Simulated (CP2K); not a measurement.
Furfural has these distinct O atoms: O1 (bonded to C) and O7 (bonded to 2 C).

```xyz
11

O    -2.7295    1.0287    0.3281
C    -2.0676    0.0131    0.1151
C    -0.6179   -0.0022    0.0352
C     0.3565    0.9666    0.1512
C     1.6060    0.3169   -0.0326
C     1.3224   -1.0102   -0.2488
O    -0.0201   -1.2308   -0.2138
H    -2.5510   -0.9812   -0.0334
H     0.1700    2.0168    0.3449
H     2.5932    0.7646   -0.0099
H     1.9382   -1.8824   -0.4360
```

Their partial O K spectra (CP2K XAS_TDP, all-electron GAPW, PBEh(45%), aug-cc-pVDZ, TDA, GW2X-corrected core level, no relativity) are given in random order, each times the number of alike atoms.

Gaussian full width 0.5 eV, oscillator strength per eV, alike atoms added, rows of zeros left out:

```
E (eV)  curve 1  curve 2
530.00    0.001    0.000
530.25    0.014    0.000
530.50    0.061    0.000
530.75    0.068    0.000
531.00    0.019    0.000
531.25    0.001    0.000
534.00    0.000    0.004
534.25    0.000    0.026
534.50    0.000    0.045
534.75    0.000    0.020
535.00    0.000    0.002
536.25    0.001    0.000
536.50    0.003    0.000
536.75    0.004    0.000
537.00    0.002    0.000
537.25    0.003    0.000
537.50    0.005    0.001
537.75    0.003    0.004
538.00    0.003    0.006
538.25    0.006    0.004
538.50    0.017    0.010
538.75    0.021    0.037
539.00    0.014    0.048
539.25    0.014    0.043
539.50    0.013    0.061
539.75    0.010    0.045
540.00    0.009    0.013
540.25    0.013    0.004
540.50    0.009    0.006
540.75    0.003    0.020
541.00    0.007    0.019
541.25    0.014    0.008
541.50    0.012    0.005
541.75    0.007    0.003
542.00    0.005    0.003
542.25    0.005    0.003
```

Which curve belongs to which atom?

Curve 1: O1 (bonded to C), leading line at 530.64 eV (f = 0.041 an atom), ionisation energy 537.65 eV, term value 7.01 eV. Curve 2: O7 (bonded to 2 C), leading line at 534.48 eV (f = 0.024 an atom), ionisation energy 540.08 eV, term value 5.60 eV. The leading line of an atom is its first one with 35 % of the strongest within 2.5 eV of its lowest line over the strength cut. A line lies at the core ionisation energy, which rises as an atom loses charge to its neighbours or to a π system, less the term value, which is large for a low π* or σ* orbital with weight on that atom.

Measured cost: 20 s on 4 threads of Arm Neoverse V1, shared host (CP2K, core-level spectrum, PBEh(45%), all-electron, C5H4O2, 11 atoms, basis aug-cc-pVDZ).

[Banner, clock and machine lines of the logs are left out without a mark of their own.]

[Logs are printed without paths, hosts, clocks, repeated set-up lines and the standing remarks that a program may print on its own settings, such as how far it seeks lower states.]

[Hosts, paths, dates, database ids (printed as entryN), source tags and the programs' standing remarks are cut or masked in the printed files.]
